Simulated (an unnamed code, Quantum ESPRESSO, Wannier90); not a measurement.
# Ballistic channels from Wannier functions: straight Sb chain, spacing 2.75 Å, part 3 of 5

Aim: a Wannier model and the conductance steps that follow from it, for this wire: straight Sb chain, spacing 2.75 Å.

Quantum ESPRESSO 7.5 and Wannier90 3.1.0; plane-wave DFT, PBEsol, GBRV ultrasoft pseudopotentials; cross-check by the unnamed code with PAW datasets.

So far. Step 2 (SCF with pw.x): The run needed 10 iterations to bring the estimated error under 1e-07 Ry.

## (6) Wannier functions and transport

Level of this step: maximally localised Wannier functions and ballistic conductance; plane-wave DFT, PBEsol, GBRV ultrasoft pseudopotentials (Wannier90).

After disentangling and localising, transport_mode = bulk builds principal layers from hoppings within dist_cutoff and counts open channels.

wan.win reads:

```
num_wann = 4
num_bands = 17
num_iter = 200
num_print_cycles = 20
conv_tol = 1e-8
conv_window = 5
guiding_centres = true
dis_num_iter = 1500
dis_conv_tol = 1e-8
dis_win_min = -13.3954
dis_win_max = 6.6046
dis_froz_max = -0.8954
search_shells = 120
fermi_energy = -2.3954

transport = true
transport_mode = bulk
one_dim_axis = z
dist_cutoff = 19.15
dist_cutoff_mode = one_dim
tran_win_min = -4.0
tran_win_max = 2.0
tran_energy_step = 0.02

bands_plot = true
bands_num_points = 96
begin kpoint_path
G 0.0 0.0 0.0 Z 0.0 0.0 0.5
end kpoint_path

begin projections
Sb:s;p
end projections

begin unit_cell_cart
ang
  8.0000000000 0.0000000000 0.0000000000
  0.0000000000 8.0000000000 0.0000000000
  0.0000000000 0.0000000000 2.7500000000
end unit_cell_cart

begin atoms_frac
  Sb 0.0000000000 0.0000000000 0.0000000000
end atoms_frac

mp_grid = 1 1 14
begin kpoints
  0.0 0.0 0.0000000000
  0.0 0.0 0.0714285714
  0.0 0.0 0.1428571429
  0.0 0.0 0.2142857143
  0.0 0.0 0.2857142857
  0.0 0.0 0.3571428571
  0.0 0.0 0.4285714286
  0.0 0.0 0.5000000000
  0.0 0.0 0.5714285714
  0.0 0.0 0.6428571429
  0.0 0.0 0.7142857143
  0.0 0.0 0.7857142857
  0.0 0.0 0.8571428571
  0.0 0.0 0.9285714286
end kpoints
```

Run with:

```
$ OMP_NUM_THREADS=1 wannier90.x wan > wan.run.log
```

Output:

```text
[banner, memory and clock lines left out]
+---------------------------------------------------+
             |                                                   |
             |                   WANNIER90                       |
             |                                                   |
             +---------------------------------------------------+
             |                                                   |
             |        Welcome to the Maximally-Localized         |
             |        Generalized Wannier Functions code         |
             |                             |
             |                                                   |
             |                                                   |
             |  Wannier90 Developer Group:                       |
             |    Giovanni Pizzi    (EPFL)                       |
             |    Valerio Vitale    (Cambridge)                  |
             |    David Vanderbilt  (Rutgers University)         |
             |    Nicola Marzari    (EPFL)                       |
             |    Ivo Souza         (Universidad del Pais Vasco) |
             |    Arash A. Mostofi  (Imperial College London)    |
             |    Jonathan R. Yates (University of Oxford)       |
             |                                                   |
             |  For the full list of Wannier90 3.x authors,      |
             |  please check the code documentation and the      |
             |  README on the GitHub page of the code            |
             |                                                   |
             |                                                   |
             |                                                   |
             |  [ref] "Wannier90 as a community code:            |
             |        new features and applications",            |
             |        165902 (2020).                             |
             |            |
             |                                                   |
             |  in any publications arising from the use of      |
             |                                                   |
             |  [ref] "Maximally Localized Generalised Wannier   |
             |         Functions for Composite Energy Bands"     |
             |         N. Marzari and D. Vanderbilt              |
             |         Phys. Rev. B 56 12847 (1997)              |
             |                                                   |
             |  [ref] "Maximally Localized Wannier Functions     |
             |         for Entangled Energy Bands"               |
             |         I. Souza, N. Marzari and D. Vanderbilt    |
             |         Phys. Rev. B 65 035109 (2001)             |
             |                                                   |
             |                                                   |
             | Copyright (c) 1996-2020                           |
             |        The Wannier90 Developer Group and          |
             |        individual contributors                    |
             |                                                   |
             |      Release: 3.1.0        5th March    2020      |
             |                                                   |
             | This program is free software; you can            |
             | redistribute it and/or modify it under the terms  |
             | of the GNU General Public License as published by |
             | the Free Software Foundation; either version 2 of |
             | the License, or (at your option) any later version|
             |                                                   |
             | This program is distributed in the hope that it   |
             | will be useful, but WITHOUT ANY WARRANTY; without |
             | even the implied warranty of MERCHANTABILITY or   |
             | FITNESS FOR A PARTICULAR PURPOSE. See the GNU     |
             | General Public License for more details.          |
             |                                                   |
             | You should have received a copy of the GNU General|
             | Public License along with this program; if not,   |
             | write to the Free Software Foundation, Inc.,      |
             | 675 Mass Ave, Cambridge, MA 02139, USA.           |
             |                                                   |
             +---------------------------------------------------+
[date or host left out]
             +---------------------------------------------------+

 ******************************************************************************
 * -> Using CODATA 2006 constant values                                       *
 *    (                      *
 * -> Using Bohr value from CODATA                                            *
 ******************************************************************************

 Running in serial (with parallel executable)

                                    ------
                                    SYSTEM
                                    ------

                              Lattice Vectors (Ang)
                    a_1     8.000000   0.000000   0.000000
                    a_2     0.000000   8.000000   0.000000
                    a_3     0.000000   0.000000   2.750000

                   Unit Cell Volume:     176.00000  (Ang^3)

                        Reciprocal-Space Vectors (Ang^-1)
                    b_1     0.785398   0.000000   0.000000
                    b_2     0.000000   0.785398   0.000000
                    b_3     0.000000   0.000000   2.284795

 *----------------------------------------------------------------------------*
 |   Site       Fractional Coordinate          Cartesian Coordinate (Ang)     |
 +----------------------------------------------------------------------------+
 | Sb   1   0.00000   0.00000   0.00000   |    0.00000   0.00000   0.00000    |
 *----------------------------------------------------------------------------*
                                ------------
                                K-POINT GRID
                                ------------

             Grid size =  1 x  1 x 14      Total points =   14

 *---------------------------------- MAIN ------------------------------------*
 |  Number of Wannier Functions               :                 4             |
 |  Number of Objective Wannier Functions     :                 4             |
 |  Number of input Bloch states              :                17             |
 |  Output verbosity (1=low, 5=high)          :                 1             |
[...]
WF centre and spread    2  ( -0.000000,  0.285714, -1.375000 )    16.85417600
  WF centre and spread    3  ( -0.000000, -0.000000, -0.000000 )     2.17505761
  WF centre and spread    4  ( -0.000000,  0.000000,  0.000000 )     2.17505762
  Sum of centres and spreads ( -0.000000,  0.285714, -1.375000 )    22.86201004

      0     0.229E+02     0.0000000000       22.8620100386       0.15  <-- CONV
        O_D=     12.4894523 O_OD=      2.5837820 O_TOT=     22.8620100 <-- SPRD
 Cycle:      1
  WF centre and spread    1  ( -0.000000,  0.001017,  0.006811 )     1.59794281
  WF centre and spread    2  ( -0.000000,  0.249089, -1.382273 )     9.74730312
  WF centre and spread    3  (  0.000000, -0.000000, -0.000000 )     2.17505761
  WF centre and spread    4  (  0.000000, -0.019402,  0.000755 )     2.26666866
  Sum of centres and spreads ( -0.000000,  0.230704, -1.374707 )    15.78697220

      1    -0.708E+01    12.4532774839       15.7869722022       0.15  <-- CONV
        O_D=      5.3707990 O_OD=      2.6273974 O_TOT=     15.7869722 <-- SPRD
 Delta: O_D= -0.7118653E+01 O_OD=  0.4361541E-01 O_TOT= -0.7075038E+01 <-- DLTA
 Cycle:     20
  WF centre and spread    1  ( -0.000000,  0.131586,  0.001258 )     2.52457269
  WF centre and spread    2  ( -0.000000,  0.001311, -1.375859 )     2.83424441
  WF centre and spread    3  (  0.000000, -0.000000, -0.000000 )     2.17505761
  WF centre and spread    4  (  0.000000, -0.137644,  0.000000 )     2.16930771
  Sum of centres and spreads (  0.000000, -0.004747, -1.374600 )     9.70318242

     20    -0.597E-02     0.2952043727        9.7031824200       0.16  <-- CONV
        O_D=      0.0038568 O_OD=      1.9105499 O_TOT=      9.7031824 <-- SPRD
 Delta: O_D= -0.1124102E-02 O_OD= -0.4847447E-02 O_TOT= -0.5971549E-02 <-- DLTA
 Cycle:     40
  WF centre and spread    1  ( -0.000003,  0.774433,  0.000808 )     1.99756551
  WF centre and spread    2  ( -0.000000,  0.000819, -1.375888 )     3.06198406
  WF centre and spread    3  (  0.000004, -0.000000, -0.000000 )     2.17505761
  WF centre and spread    4  ( -0.000000, -0.808468,  0.000239 )     1.88480538
  Sum of centres and spreads (  0.000001, -0.033216, -1.374841 )     9.11941257

     40    -0.305E-01     0.6704039374        9.1194125673       0.16  <-- CONV
        O_D=      0.0464497 O_OD=      1.2841872 O_TOT=      9.1194126 <-- SPRD
 Delta: O_D= -0.1621564E-02 O_OD= -0.2892300E-01 O_TOT= -0.3054457E-01 <-- DLTA
 Cycle:     60
[...]
Sum of centres and spreads (  0.000002, -0.000943, -1.375002 )     8.95548836

     60    -0.532E-03     0.0914306379        8.9554883624       0.16  <-- CONV
        O_D=      0.0488527 O_OD=      1.1178599 O_TOT=      8.9554884 <-- SPRD
 Delta: O_D=  0.8146768E-04 O_OD= -0.6132978E-03 O_TOT= -0.5318301E-03 <-- DLTA
 Cycle:     80
[...]
Sum of centres and spreads (  0.000004, -0.000167, -1.375000 )     8.95440742

     80    -0.986E-06     0.0032792913        8.9544074201       0.17  <-- CONV
        O_D=      0.0492017 O_OD=      1.1164300 O_TOT=      8.9544074 <-- SPRD
 Delta: O_D=  0.1149329E-06 O_OD= -0.1100876E-05 O_TOT= -0.9859430E-06 <-- DLTA
 Cycle:    100
  WF centre and spread    1  ( -0.000010,  0.851699,  0.000000 )     1.89569375
  WF centre and spread    2  ( -0.000000,  0.000001, -1.375000 )     2.98803426
  WF centre and spread    3  (  0.000025, -0.000000, -0.000000 )     2.17505761
  WF centre and spread    4  ( -0.000007, -0.851708,  0.000000 )     1.89561554
  Sum of centres and spreads (  0.000007, -0.000008, -1.375000 )     8.95440116

    100    -0.412E-08     0.0002532307        8.9544011590       0.17  <-- CONV
        O_D=      0.0491965 O_OD=      1.1164289 O_TOT=      8.9544012 <-- SPRD
 Delta: O_D=  0.5336020E-06 O_OD= -0.5377252E-06 O_TOT= -0.4123214E-08 <-- DLTA

 Writing checkpoint file wan.chk... done

             <<<     Delta < 1.000E-08  over  5 iterations     >>>
             <<< Wannierisation convergence criteria satisfied >>>

 Final State
  WF centre and spread    1  ( -0.000011,  0.851700, -0.000000 )     1.89568081
  WF centre and spread    2  ( -0.000000,  0.000001, -1.375000 )     2.98803179
  WF centre and spread    3  (  0.000027, -0.000000, -0.000000 )     2.17505761
  WF centre and spread    4  ( -0.000008, -0.851707, -0.000000 )     1.89563093
  Sum of centres and spreads (  0.000008, -0.000007, -1.375000 )     8.95440115

         Spreads (Ang^2)       Omega I      =     7.788775728
        ================       Omega D      =     0.049196372
                               Omega OD     =     1.116429052
    Final Spread (Ang^2)       Omega Total  =     8.954401152

 Writing checkpoint file wan.chk... done

 *---------------------------------------------------------------------------*
 |                               PLOTTING                                    |
 *---------------------------------------------------------------------------*

 Translated centres
    translation centre in fractional coordinate:  0.000000  0.000000  0.000000
  WF centre     1  ( -0.000011,  0.851700, -0.000000 )
  WF centre     2  ( -0.000000,  0.000001,  1.375000 )
  WF centre     3  (  0.000027, -0.000000, -0.000000 )
  WF centre     4  ( -0.000008, -0.851707, -0.000000 )

 Calculating interpolated band-structure

 *---------------------------------------------------------------------------*
 |                              TRANSPORT                                    |
 *---------------------------------------------------------------------------*

 Calculation of Quantum Conductance and DoS: bulk mode

 Maximum imaginary part of the real-space Hamiltonian:     0.021208

     Maximum real part of the real-space Hamiltonian at each lattice point
            Lattice point R           Max |H_ij(R)|
                  -8                     0.000000
                  -7                     0.001594
                  -6                     0.001592
                  -5                     0.014731
                  -4                     0.061943
                  -3                     0.144268
                  -2                     0.134599
                  -1                     2.652682
                   0                     5.063113
                   1                     2.652682
                   2                     0.134599
                   3                     0.144268
                   4                     0.061943
                   5                     0.014731
                   6                     0.001592
                   7                     0.001594
                   8                     0.000000

 Number of unit cells inside the principal layer:     7
 Number of Wannier Functions inside the principal layer:    28

 Calculating quantum conductance and density of states... done

 All done: wannier90 exiting
[key lines of the parts left out:]
|  Fermi energy (eV)                         :            -2.395             |
```

This step gave:

```
lead channels at the Fermi level, one spin                                        : 3.000
total spread                                                                      : 8.954 Å²
gauge-invariant spread                                                            : 7.789 Å²
largest misfit to plane-wave levels between mesh points, inside the frozen window : 0.01877 eV
```

Per spin. Table of quantum conductance of the perfect wire, open channels by energy, zero at the Fermi level:

```tsv
energy (eV)	quantum conductance of the perfect wire, open channels
-4.000	1.7e-5
-3.800	1
-3.600	1
-3.400	1
-3.200	1
-3.000	1
-2.800	1
-2.600	1
-2.400	1
-2.200	1
-2.000	1
-1.800	1
-1.600	3.00
-1.400	3
-1.200	3
-1.020	3
-0.800	3
-0.600	3
-0.400	3
-0.200	3
0.000	3
0.200	3
0.400	3
0.600	3
0.800	3
1.000	3
1.200	3
1.400	3
1.600	3
1.800	3
2.000	1.00
```

Wannier functions:

```tsv
no.	x (Å)	y (Å)	z (Å)	spread (Å²)
1	-1.10e-5	0.8517	0	1.896
2	0	1.00e-6	-1.375	2.988
3	2.70e-5	0	0	2.175
4	-8.00e-6	-0.8517	0	1.896
```

Electronic bands along the path, in eV, zero at the Fermi level; # counts the bands kept:

```tsv
point	#1	#2	#3	#4
Γ	-10.26	-1.62	-1.62	4.67
halfway	-8.99	-0.34	-0.34	2.22
Z	-5.72	-3.96	1.98	1.98
```

The electronic bands as a text plot (rows in eV, shown from -8.0 to 5.3 only):

```
    5.0 |   ***************
    4.5 |***               ***
    3.9 |                     **
    3.4 |                       **
    2.8 |                         **
    2.3 |                           **
    1.7 |                             **               **********
    1.2 |                               *         *****
    0.6 |                                ** ******
    0.0 |                             *******
   -0.5 |                      *******       ***
   -1.1 |             *********                 **
   -1.6 |*************                            **
   -2.2 |                                           ***
   -2.7 |                                              ***
   -3.3 |                                                 ***
   -3.8 |                                                    ****
   -4.4 |
   -4.9 |
   -5.5 |                                                      **
   -6.1 |                                                 *****
   -6.6 |                                              ***
   -7.2 |                                          ****
   -7.7 |                                     *****
         Γ                                                      Z
```

Bands and channels are those of the Wannier model: bands that were not projected, and all outside the frozen window, are missing or only approximate.

## (7) Neighbour list from wannier90 -pp, with dis_num_iter = 10

How much does a setting matter? One run is repeated with a change.

wan_w.win is the input of step 6 with these lines changed:

```diff
@@ -7,3 +7,3 @@
 guiding_centres = true
-dis_num_iter = 1500
+dis_num_iter = 10
 dis_conv_tol = 1e-8
```

Run with:

```
$ OMP_NUM_THREADS=1 wannier90.x -pp wan_w > wan_w.pp.log
```

## (8) Overlaps and projections

The follow-up step for that run.

wan_w.p2w.in reads:

```
&inputpp
  prefix = 'nscf'
  outdir = './out'
  seedname = 'wan_w'
  write_mmn = .true.
  write_amn = .true.
  write_unk = .false.
/
```

Run with:

```
$ OMP_NUM_THREADS=1 mpirun -n 2 pw2wannier90.x -in wan_w.p2w.in > wan_w.p2w.out
```

[end of part 3 of 5]

[Logs are printed without paths, hosts, clocks, repeated set-up lines and the standing remarks that a program may print on its own settings, such as how far it seeks lower states.]

[Hosts, paths, dates, database ids (printed as entryN), source tags and the programs' standing remarks are cut or masked in the printed files.]

[Maps of the electrostatic potential energy from the unnamed code leave out the sawtooth potential of an applied field or a dipole correction, so their vacuum need not be flat; planar profiles and work functions include it.]
